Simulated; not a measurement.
# CsKMg2P2: complex band structure

Wanted: the relaxed cell of CsKMg2P2, its band edges and its decay constants. It is built by putting Cs for part of the K in the KMgP structure of space group P4/nmm, with the volume rescaled by atomic radii. The parent structure comes from the Materials Project.

Calculated with an electronic-structure code; PBEsol DFT, plane waves, PAW files, in the first sound run; inputs show where later runs differ.

The structure was built from a prototype and need not be the compound's stable phase.

## 1. Set-up

Symmetry: P4mm, No. 99, tetragonal system. The conventional cell has a = 4.589 Å, b = 4.589 Å, c = 7.781 Å, α = 90.00°, β = 90.00°, γ = 90.00°. Nearest to Cs lie 6 P at 3.52 to 4.24 Å and 4 Mg at 3.62 Å and 4 K at 3.91 Å. Nearest to K lie 5 P at 3.52 to 3.54 Å and 4 Mg at 3.62 Å and 4 Cs at 3.91 Å. Nearest to Mg lie 4 P at 2.71 Å and 4 Mg at 3.25 Å and 2 K at 3.62 Å and 2 Cs at 3.62 Å. Nearest to P lie 4 Mg at 2.71 Å and 4 K at 3.52 Å and 2 Cs at 3.54 to 4.24 Å. P has 4 Mg at 2.71 Å and 4 Cs at 3.52 Å and 1 K at 3.54 Å nearest. It derives from KMgP. Cs for part of the K in the KMgP structure of space group P4/nmm. Farther neighbours are not listed.

## 2. Relaxing the new crystal

The substituted atoms don't fit the parent's cell, so cell and atoms relax together. A small smearing keeps the run stable in case the gap closes on the way.

Input file input.yaml:

```yaml
crystal:
  lattice:
    - [4.5893819417, 0.0, 0.0]
    - [0.0, 4.5893819417, 0.0]
    - [0.0, 0.0, 7.7805898992]
  atoms:
    - { symbol: Cs, position: [0.0, 0.5, 0.35970633] }
    - { symbol: K, position: [0.5, 0.0, 0.64029367] }
    - { symbol: Mg, position: [0.0, 0.0, 0.0] }
    - { symbol: Mg, position: [0.5, 0.5, 0.0] }
    - { symbol: P, position: [0.0, 0.5, 0.81486241] }
    - { symbol: P, position: [0.5, 0.0, 0.18513759] }
kpoints:
  mp_grid: { grid: [6, 6, 4] }
scf:
  occupations: { method: gaussian, width: 0.03 }
hamiltonian:
  xc: pbesol
output:
  forces: true
  stress: true
relax:
  f_tol: 0.02
  max_steps: 60
  cell: {}
```

Command:

```
$ dft run input.yaml --threads 2 --pin off --max-ram 4096MiB --backend cpu --events-out ev --progress --plain --runs-dir out
```

Numbers of over 12 decimals in the logs are rounded to 6 here.

Log:

```text
Engine: dft, x86_64-unknown-linux-gnu
Pseudopotentials: kind: paw
Pseudopotential: Cs, paw, valence charge 9, recommended cutoff 420 eV (normal), Cs.paw
Pseudopotential: K, paw, valence charge 9, recommended cutoff 420 eV (normal), K.paw
Pseudopotential: Mg, paw, valence charge 10, recommended cutoff 420 eV (normal), Mg.paw
Pseudopotential: P, paw, valence charge 5, recommended cutoff 420 eV (normal), P.paw
Functional definition: PBEsol
  exchange = pbesol_x
  correlation = pbesol_c
Crystal: 6 atoms, lattice volume = 163.878 Å³
Basis set: ecut = 420 eV, 3211 PW (Γ), exchange–correlation on 64×64×108 points (8 copies of the dense FFT grid, shifted against one another)
Bands: 30, of which v1, the nominal top of the filled ones, is band 24 counted from 1 (23 counted from 0)
Symmetry: 8 space group operations
Space group: P4mm (ITA 99), of the structure as read, at distance tolerance 5.5e-5 Å
k-points: 30 of 144 (time reversal used)
Non-local potential: Cs, projectors of the file, l = 0: 3, l = 1: 2, l = 2: 2, l = 3: 2
Non-local potential: K, projectors of the file, l = 0: 3, l = 1: 2, l = 2: 2
Non-local potential: Mg, projectors of the file, l = 0: 3, l = 1: 2, l = 2: 1
Non-local potential: P, projectors of the file, l = 0: 2, l = 1: 2, l = 2: 2
PAW form: soft (Blöchl's): semilocal exchange-correlation on the pseudo side does not see the compensation charge
PAW frozen core: Cs, regenerated for the run's functional, and the local potential with it (the file was generated under x = pbe(κ = 0.804, μ = 0.219515), c = pbe(β = 0.066725))
PAW frozen core: K, regenerated for the run's functional, and the local potential with it (the file was generated under x = pbe(κ = 0.804, μ = 0.219515), c = pbe(β = 0.066725))
PAW frozen core: Mg, regenerated for the run's functional, and the local potential with it (the file was generated under x = pbe(κ = 0.804, μ = 0.219515), c = pbe(β = 0.066725))
PAW frozen core: P, regenerated for the run's functional, and the local potential with it (the file was generated under x = pbe(κ = 0.804, μ = 0.219515), c = pbe(β = 0.066725))
PAW one-centre angular grid: Cs, 194 points (default); XC on 64 Gauss nodes
PAW one-centre angular grid: K, 110 points (default); XC on 64 Gauss nodes
PAW one-centre angular grid: Mg, 110 points (default); XC on 64 Gauss nodes
PAW one-centre angular grid: P, 110 points (default); XC on 64 Gauss nodes
Initial density: superposition of atomic densities (neutral atoms: chi_scale 0, normalization atom), corrected by the library's trained network
Initial wavefunctions: pseudopotential atomic-orbital guess
Functional: x = pbesol(κ = 0.804, μ = 0.123457), c = pbesol(β = 0.046)
SCF iter   1: F=—  HF=-12409.771230 eV  |F-HF|=—  |Δ(HF+E_count)|=         —  Δρ=2.74e-3  dr2=2.50e-2  ethr=1.77e-3  ⟨swp⟩=9.2  Hψ=4848  notcnv=0
preconditioner: auto → Resta (q_TF=auto, 2.223 Å⁻¹)  ε∞=3.3  [insulator: Δε(μ)=1.376 eV  Ē_g=10.120 eV  σ=0.030 eV  W_gap=1.00  n_scr=36 (ndim 8)  ℏωp=15.3 eV  f_vac=0.025  D(μ)=0.00/eV (n_scr^D=0)  ε∞_Penn≈3.3]
SCF iter   2: F=—  HF=-12409.762505 eV  |F-HF|=—  |Δ(HF+E_count)|=   8.73e-3  Δρ=1.23e-3  dr2=4.19e-3  ethr=5.20e-5  ⟨swp⟩=2.2  Hψ=1616  notcnv=0  defer=45
SCF iter   3: F=—  HF=-12409.761929 eV  |F-HF|=—  |Δ(HF+E_count)|=   5.76e-4  Δρ=3.42e-4  dr2=2.53e-4  ethr=8.72e-6  ⟨swp⟩=2.3  Hψ=1219  notcnv=0  defer=45
SCF iter   4: F=—  HF=-12409.762004 eV  |F-HF|=—  |Δ(HF+E_count)|=   7.46e-5  Δρ=1.10e-4  dr2=4.79e-5  ethr=5.26e-7  ⟨swp⟩=2.6  Hψ=1507  notcnv=0  defer=45
SCF iter   5: F=—  HF=-12409.761984 eV  |F-HF|=—  |Δ(HF+E_count)|=   2.00e-5  Δρ=3.15e-5  dr2=2.15e-6  ethr=9.97e-8  ⟨swp⟩=2.0  Hψ=1048  notcnv=0  defer=45
SCF iter   6: F=—  HF=-12409.761986 eV  |F-HF|=—  |Δ(HF+E_count)|=   2.13e-6  Δρ=1.25e-5  dr2=3.88e-7  ethr=4.48e-9  ⟨swp⟩=2.2  Hψ=1539  notcnv=0  defer=45
SCF iter   7: F=-12409.761986 eV  HF=-12409.761986 eV  |F-HF|=1.21e-8  |Δ(HF+E_count)|=   2.54e-7  Δρ=3.43e-6  dr2=3.56e-8  ethr=2.08e-10  ⟨swp⟩=5.0  Hψ=3119  notcnv=0
SCF 1 converged in 7 iterations: F = -12409.761986 eV  dr2 = 3.56e-8
  greatest PAW one-centre occupation: 1.000 electrons in one spin orbital (limit 2), on the Mg atom at site 3 (counted from 0), in its partial waves of l = 0
relax step   1: F+E_penalty+E_count = -12409.76198592 eV  Δ(F+E_penalty+E_count) = +0.000e0 eV  max|allowed force component| = 5.417e-1 eV/Å  Δτ_max = 0.0000 Å  P = -1.761 GPa  Ω = 163.878 Å³  (7 SCF iters, dr2 threshold 1.00e-7 eV, accepted)
Crystal: 6 atoms, lattice volume = 158.143 Å³
Basis set: ecut = 420 eV, 3083 PW (Γ), exchange–correlation on 64×64×108 points (8 copies of the dense FFT grid, shifted against one another)
Initial density: handed on by an earlier stage of this run
Initial wavefunctions: those handed on with the density
iter 1 solved again at ethr=4.82e-5 eV; its pass at ethr=3.10e-3 eV (dr2=2.32e-2 eV) is discarded
SCF iter   1: F=—  HF=-12409.870182 eV  |F-HF|=—  |Δ(HF+E_count)|=         —  Δρ=2.51e-3  dr2=2.31e-2  ethr=4.82e-5  ⟨swp⟩=2.1  Hψ=5809  notcnv=0
preconditioner: auto → Resta (q_TF=auto, 2.237 Å⁻¹)  ε∞=3.3  [insulator: Δε(μ)=1.564 eV  Ē_g=10.276 eV  σ=0.030 eV  W_gap=1.00  n_scr=36 (ndim 8)  ℏωp=15.6 eV  f_vac=0.016  D(μ)=0.00/eV (n_scr^D=0)  ε∞_Penn≈3.3]
SCF iter   2: F=—  HF=-12409.864761 eV  |F-HF|=—  |Δ(HF+E_count)|=   5.42e-3  Δρ=1.19e-3  dr2=3.41e-3  ethr=4.80e-5  ⟨swp⟩=2.6  Hψ=1284  notcnv=0
SCF iter   3: F=—  HF=-12409.864258 eV  |F-HF|=—  |Δ(HF+E_count)|=   5.04e-4  Δρ=3.45e-4  dr2=1.82e-4  ethr=7.11e-6  ⟨swp⟩=2.0  Hψ=1243  notcnv=0
SCF iter   4: F=—  HF=-12409.864248 eV  |F-HF|=—  |Δ(HF+E_count)|=   9.57e-6  Δρ=6.84e-5  dr2=1.54e-5  ethr=3.79e-7  ⟨swp⟩=2.0  Hψ=1162  notcnv=0
SCF iter   5: F=—  HF=-12409.864248 eV  |F-HF|=—  |Δ(HF+E_count)|=   1.36e-7  Δρ=2.25e-5  dr2=1.17e-6  ethr=3.20e-8  ⟨swp⟩=2.0  Hψ=1248  notcnv=0
SCF iter   6: F=-12409.864248 eV  HF=-12409.864248 eV  |F-HF|=9.24e-8  |Δ(HF+E_count)|=   1.26e-7  Δρ=7.26e-6  dr2=1.73e-7  ethr=1.25e-9  ⟨swp⟩=5.0  Hψ=3130  notcnv=0
SCF 2 converged in 6 iterations: F = -12409.864248 eV  dr2 = 1.73e-7
relax step   2: F+E_penalty+E_count = -12409.86424824 eV  Δ(F+E_penalty+E_count) = -1.023e-1 eV  max|allowed force component| = 2.435e-1 eV/Å  Δτ_max = 0.1058 Å  P = +0.053 GPa  Ω = 158.143 Å³  energy of the carried Pulay correction = +2.724e-4 eV  (6 SCF iters, dr2 threshold 6.00e-7 eV, accepted)
Crystal: 6 atoms, lattice volume = 157.426 Å³
iter 1 solved again at ethr=1.04e-5 eV; its pass at ethr=3.10e-3 eV (dr2=5.01e-3 eV) is discarded
SCF iter   1: F=—  HF=-12409.883276 eV  |F-HF|=—  |Δ(HF+E_count)|=         —  Δρ=1.12e-3  dr2=5.09e-3  ethr=1.04e-5  ⟨swp⟩=2.1  Hψ=5648  notcnv=0
preconditioner: auto → Resta (q_TF=auto, 2.238 Å⁻¹)  ε∞=3.3  [insulator: Δε(μ)=1.564 eV  Ē_g=10.273 eV  σ=0.030 eV  W_gap=1.00  n_scr=36 (ndim 8)  ℏωp=15.7 eV  f_vac=0.018  D(μ)=0.00/eV (n_scr^D=0)  ε∞_Penn≈3.3]
SCF iter   2: F=—  HF=-12409.882124 eV  |F-HF|=—  |Δ(HF+E_count)|=   1.15e-3  Δρ=5.56e-4  dr2=1.01e-3  ethr=1.04e-5  ⟨swp⟩=2.0  Hψ=1242  notcnv=0
SCF iter   3: F=—  HF=-12409.881883 eV  |F-HF|=—  |Δ(HF+E_count)|=   2.40e-4  Δρ=1.47e-4  dr2=5.76e-5  ethr=2.10e-6  ⟨swp⟩=2.1  Hψ=1331  notcnv=0
SCF iter   4: F=—  HF=-12409.881841 eV  |F-HF|=—  |Δ(HF+E_count)|=   4.28e-5  Δρ=3.71e-5  dr2=3.96e-6  ethr=1.20e-7  ⟨swp⟩=2.2  Hψ=1193  notcnv=0
SCF iter   5: F=-12409.881841 eV  HF=-12409.881841 eV  |F-HF|=8.43e-8  |Δ(HF+E_count)|=   2.42e-7  Δρ=1.24e-5  dr2=3.17e-7  ethr=1.25e-9  ⟨swp⟩=5.2  Hψ=3316  notcnv=0
SCF 3 converged in 5 iterations: F = -12409.881841 eV  dr2 = 3.17e-7
relax step   3: F+E_penalty+E_count = -12409.88184085 eV  Δ(F+E_penalty+E_count) = -1.759e-2 eV  max|allowed force component| = 8.680e-2 eV/Å  Δτ_max = 0.0543 Å  P = +0.179 GPa  Ω = 157.426 Å³  energy of the carried Pulay correction = +3.072e-4 eV  (5 SCF iters, dr2 threshold 6.00e-7 eV, accepted)
[...]
relax step   4: F+E_penalty+E_count = -12409.89135042 eV  Δ(F+E_penalty+E_count) = -9.510e-3 eV  max|allowed force component| = 5.071e-2 eV/Å  Δτ_max = 0.0735 Å  P = +0.174 GPa  Ω = 158.438 Å³  energy of the carried Pulay correction = +2.582e-4 eV  (6 SCF iters, dr2 threshold 5.55e-7 eV, accepted)
[...]
relax step   5: F+E_penalty+E_count = -12409.89356480 eV  Δ(F+E_penalty+E_count) = -2.214e-3 eV  max|allowed force component| = 3.805e-2 eV/Å  Δτ_max = 0.0245 Å  P = -0.049 GPa  Ω = 160.787 Å³  energy of the carried Pulay correction = +1.456e-4 eV  (5 SCF iters, dr2 threshold 2.31e-7 eV, accepted)
[...]
relax step   6: F+E_penalty+E_count = -12409.89399363 eV  Δ(F+E_penalty+E_count) = -4.288e-4 eV  max|allowed force component| = 5.176e-3 eV/Å  Δτ_max = 0.0109 Å  P = -0.002 GPa  Ω = 160.506 Å³  energy of the carried Pulay correction = +1.590e-4 eV  (5 SCF iters, dr2 threshold 9.05e-8 eV, accepted)
Basis set: ecut = 420 eV, 3171 PW (Γ), exchange–correlation on 60×60×120 points (8 copies of the dense FFT grid, shifted against one another)
Initial wavefunctions: pseudopotential atomic-orbital guess (no wavefunctions were taken with the density)
iter 1 solved again at ethr=9.96e-8 eV; its pass at ethr=3.10e-3 eV (dr2=4.78e-5 eV) is discarded
SCF iter   1: F=—  HF=-12409.893980 eV  |F-HF|=—  |Δ(HF+E_count)|=         —  Δρ=3.67e-5  dr2=1.64e-7  ethr=9.96e-8  ⟨swp⟩=4.1  Hψ=7515  notcnv=0
preconditioner: auto → Resta (q_TF=auto, 2.231 Å⁻¹)  ε∞=3.3  [insulator: Δε(μ)=1.522 eV  Ē_g=10.225 eV  σ=0.030 eV  W_gap=1.00  n_scr=36 (ndim 8)  ℏωp=15.5 eV  f_vac=0.024  D(μ)=0.00/eV (n_scr^D=0)  ε∞_Penn≈3.3]
SCF iter   2: F=—  HF=-12409.894049 eV  |F-HF|=—  |Δ(HF+E_count)|=   6.93e-5  Δρ=1.90e-5  dr2=4.78e-8  ethr=3.42e-10  ⟨swp⟩=3.3  Hψ=1976  notcnv=0
SCF iter   3: F=—  HF=-12409.894051 eV  |F-HF|=—  |Δ(HF+E_count)|=   2.35e-6  Δρ=6.59e-7  dr2=1.05e-9  ethr=9.96e-11  ⟨swp⟩=2.0  Hψ=1245  notcnv=0
SCF iter   4: F=—  HF=-12409.894051 eV  |F-HF|=—  |Δ(HF+E_count)|=  6.49e-10  Δρ=2.86e-7  dr2=2.01e-10  ethr=2.18e-12  ⟨swp⟩=2.0  Hψ=1352  notcnv=0
SCF iter   5: F=-12409.894051 eV  HF=-12409.894051 eV  |F-HF|=7.28e-12  |Δ(HF+E_count)|=  3.42e-10  Δρ=9.18e-8  dr2=2.58e-11  ethr=1.00e-12  ⟨swp⟩=5.0  Hψ=3276  notcnv=0
SCF 7 converged in 5 iterations: F = -12409.894051 eV  dr2 = 2.58e-11
relax step   7: F+E_penalty+E_count = -12409.89405129 eV  Δ(F+E_penalty+E_count) = -5.765e-5 eV  max|allowed force component| = 5.180e-3 eV/Å  Δτ_max = 0.0000 Å  P = +0.000 GPa  Ω = 160.506 Å³  stress off target by 1.41e-2 GPa  SCF on the basis re-selected at this cell (its energy is not comparable with the rows above)  (5 SCF iters)
basis re-selected at this cell: Δ(F+E_penalty+E_count) = -5.765e-5 eV, ΔP = +0.002 GPa vs the last step (what re-selecting the basis moved, of the pressure what is left beyond the Pulay correction that the steps carried, after the strain that the cell walked since its last selection, with what the two solves' SCF thresholds leave and, on support functions, any second-order correction that the steps lacked; it is no measure of the basis error at this ecutwfc). The dense FFT grid was sized anew with the basis: this SCF ran on 30×30×60 points, the steps before it on 32×32×54, so part of this shift can come from that change (see relax.cell in the input reference). [rest of the remark cut]
SCF converged after 5 iterations
Free energy (F): -12409.894051 eV
Harris-Foulkes:  -12409.894051 eV  (|F-HF|=7.28e-12)
Internal energy: -12409.894051 eV  (E = F + TS)
E sigma→0 (E₀):  -12409.894051 eV
Fermi energy:    6.389171 eV
--- Per-component energies (eV) ---
  E_band       = -817.192401
  E_kinetic    = 689.210714
  E_local      = -4832.260541  (includes V_loc(G=0)·N_el)
  E_nonlocal   = 305.197868
  E_hartree    = 1814.036191
  E_xc         = -487.457916
  E_vxc        = -488.216537  (∫ρ·V_xc dr)
  E_paw        = -7415.661486  (= ΣΔE_a)
  E_vpaw       = -119.196299  (= ΣTr[D̂ρ^β])
  E_aug_tail   = -0.000004  (compensation charges beyond the density's cutoff)
  E_ewald      = -2483.420839
  E_core_change = 0.461962  (= ΣΔE_core)
  E_smearing   = -0.000000  (= −TS)
  E_closure    = -0.000000  (closes the sum)
  Σ components = -12409.894051   (vs F -12409.894051, Δ=0.00e0)
--- Forces (eV/Å), atoms counted from 1 ---
  atom   1  Cs     0.00000000     0.00000000     0.00396565
  atom   2  K      0.00000000    -0.00000000    -0.00010129
  atom   3  Mg    -0.00000000     0.00000000     0.00147131
  atom   4  Mg     0.00000000    -0.00000000     0.00147131
  atom   5  P      0.00000000    -0.00000000    -0.00162509
  atom   6  P     -0.00000000     0.00000000    -0.00518011
  max |Σ_I F_I| component: 1.77e-6 eV/Å
--- Stress (GPa, compression-positive) ---
       -0.006584       0.000000       0.000000
        0.000000      -0.006584       0.000000
        0.000000       0.000000       0.014122
  P = ⅓ Tr σ = 0.0003 GPa (0.003 kbar)
--- Relaxed structure (6 steps of the walk, 6 accepted, 1 SCFs on fresh bases) ---
  F+E_penalty+E_count = -12409.89405129 eV   max|allowed force component| = 5.180e-3 eV/Å   (the final SCF, on the basis selected at the relaxed cell)
  cell:  # Å, volume = 160.5065 Å³
    - [4.450221, 0, 2.5539960387891852e-17]
    - [0, 4.450221, 0]
    - [4.3299067356854395e-17, 0, 8.104560]
  atoms:
    - { symbol: Cs, position: [1.0132853486607285e-18, 0.500000, 0.362783] }
    - { symbol: K, position: [0.500000, 0, 0.664069] }
    - { symbol: Mg, position: [-1.831075258421416e-18, 0, -0.00555904] }
    - { symbol: Mg, position: [0.500000, 0.500000, -0.00555904] }
    - { symbol: P, position: [1.3215642786255483e-18, 0.500000, 0.818875] }
    - { symbol: P, position: [0.500000, 0, 0.165392] }
```

Elapsed: 19 s, on 2 threads of Intel Xeon 6975P-C (Granite Rapids), shared host; peak memory 0.49 GiB; 37 s of CPU time.

Step by step:

```
step  energy less that of the first step (eV)  largest force component (eV/Å)  pressure (GPa)  volume (Å³)
   1                                   0.0000                          0.5417           -1.76       163.88
   2                                  -0.1023                          0.2435            0.05       158.14
   3                                  -0.1199                          0.0868            0.18       157.43
   4                                  -0.1294                          0.0507            0.17       158.44
   5                                  -0.1316                          0.0380           -0.05       160.79
   6                                  -0.1320                          0.0052            0.00       160.51
  7*                                  -0.1321                          0.0052            0.00       160.51
```

Relaxation steps marked * repeat the geometry before them on a plane-wave basis chosen anew for their cell, so energy and pressure can jump there.

The run keeps the 8 symmetry operations that it works with, so distortions that break them were not tested.

```
conventional cell, symmetrised  before  after  change
                         a (Å)   4.589  4.450  -3.0 %
                         b (Å)   4.589  4.450  -3.0 %
                         c (Å)   7.781  8.105  +4.2 %
              volume (Å³/atom)   27.31  26.75  -2.1 %
```

The atoms that moved most (Å, as changes of fractional coordinates times the final cell):

```
atom     dx     dy      dz  length
  K2  0.000  0.000   0.193   0.193
  P6  0.000  0.000  -0.160   0.160
 Mg4  0.000  0.000  -0.045   0.045
 Mg3  0.000  0.000  -0.045   0.045
  P5  0.000  0.000   0.033   0.033
 Cs1  0.000  0.000   0.025   0.025
```

The relaxed structure:

```xyz
6
Lattice="4.4502 0.0000 0.0000 0.0000 4.4502 0.0000 0.0000 0.0000 8.1046" Properties=species:S:1:pos:R:3 pbc="T T T"
Cs    0.0000    2.2251    2.9402
K     2.2251    0.0000    5.3820
Mg    0.0000    0.0000   -0.0451
Mg    2.2251    2.2251   -0.0451
P     0.0000    2.2251    6.6366
P     2.2251    0.0000    1.3404
```

Numbers from this step:

* free energy: -12409.8941 eV
* Fermi energy: 6.389 eV
* pressure: 3.18e-4 GPa

The largest force component on a free atom ends at 0.0052 eV/Å.

## 3. The bulk crystal and its band edges

The energy window and the wavevectors of the next steps follow from the band edges, so these are searched first, off the mesh as well.

Input file input.yaml:

```yaml
crystal:
  lattice:
    - [4.4502207513, 0.0, 0.0]
    - [0.0, 4.4502207513, 0.0]
    - [0.0, 0.0, 8.1045602383]
  atoms:
    - { symbol: Cs, position: [0.0, 0.5, 0.362782605] }
    - { symbol: K, position: [0.5, 0.0, 0.6640693652] }
    - { symbol: Mg, position: [0.0, 0.0, -0.0055590374] }
    - { symbol: Mg, position: [0.5, 0.5, -0.0055590374] }
    - { symbol: P, position: [0.0, 0.5, 0.8188746018] }
    - { symbol: P, position: [0.5, 0.0, 0.1653915026] }
kpoints:
  mp_grid: { grid: [6, 6, 4] }
  band_path: { path: [VBM, CBM], npoints: 30 }
scf:
  occupations: { method: fixed }
hamiltonian:
  xc: pbesol
output:
  eigenvalues: true
  write_potential: true
  write_density: true
  volumetric_format: npy
```

Log:

```text
[...]
Crystal: 6 atoms, lattice volume = 160.506 Å³
Basis set: ecut = 420 eV, 3171 PW (Γ)
Bands: 30, of which v1, the nominal top of the filled ones, is band 24 counted from 1 (23 counted from 0)
Symmetry: 8 space group operations
[...]
k-points: 30 of 144 (time reversal used)
[...]
SCF iter   1: F=—  HF=-12409.902115 eV  |F-HF|=—  |Δ(HF+E_count)|=         —  Δρ=2.87e-3  dr2=2.51e-2  ethr=1.77e-3  ⟨swp⟩=5.2  Hψ=3688  notcnv=0  defer=105
[...]
SCF iter   7: F=-12409.894025 eV  HF=-12409.894025 eV  |F-HF|=1.14e-8  |Δ(HF+E_count)|=   1.07e-8  Δρ=2.55e-6  dr2=1.58e-8  ethr=2.08e-10  ⟨swp⟩=12.3  Hψ=4359  notcnv=0
SCF 1 converged in 7 iterations: F = -12409.894025 eV  dr2 = 1.58e-8
[...]
NSCF: frozen V_eff on 40 k-points
[...]
SCF converged after 7 iterations
Free energy (F): -12409.894025 eV
[...]
Internal energy: -12409.894025 eV  (E = F + TS)
E sigma→0 (E₀):  -12409.894025 eV
Fermi energy:    5.628063 eV
[...]
--- Band table (eV; the first three rows and the last of 30) ---
  k-point 0: bands = [... 20 lower, 4.3175, 5.0712, 5.5482, 5.5482, 7.1499, 7.2985, 7.7660, 8.8813, ... 2 higher]
  k-point 1: bands = [... 20 lower, 4.2959, 4.7514, 5.5885, 5.5885, 7.4141, 7.6390, 8.2329, 8.4524, ... 2 higher]
  k-point 2: bands = [... 20 lower, 4.2754, 4.4972, 5.6281, 5.6281, 7.6306, 8.0366, 8.2611, 8.8615, ... 2 higher]
  k-point 29: bands = [... 20 lower, 4.0265, 4.1492, 4.4561, 4.4561, 8.7299, 8.8592, 8.8592, 9.5574, ... 2 higher]
```

Run time: 13 s. Hardware: 2 threads; peak memory 0.44 GiB; 25 s of CPU time.

This step gave:

- free energy: -12409.8940 eV
- Fermi energy: 5.628 eV
- gap on the k-mesh: 1.522 eV
- gap on path: 1.522 eV, by band count; negative where bands overlap
- direct gap on path: 1.602 eV
- edge places on path: 0, 0.3876 1/A along the path

The electronic bands at the labelled points (eV, zero at the Fermi level (highest filled level under fixed occupations); v1 is the highest filled band, c1 the lowest empty one):

```
  point     v4     v3     v2     v1    c1    c2    c3    c4
    VBM  -1.35  -1.13   0.00   0.00  2.00  2.41  2.63  3.23
halfway  -1.33  -0.88  -0.04  -0.04  1.79  2.01  2.60  2.82
    CBM  -1.31  -0.56  -0.08  -0.08  1.52  1.67  2.14  3.25
```

The searched edges give 1.52 eV, as on the mesh.

[end of part 1 of 3]

[Logs are printed without paths, hosts, clocks, repeated set-up lines and the standing remarks that a program may print on its own settings, such as how far it seeks lower states.]

[Hosts, paths, dates, database ids (printed as entryN), source tags and the programs' standing remarks are cut or masked in the printed files.]
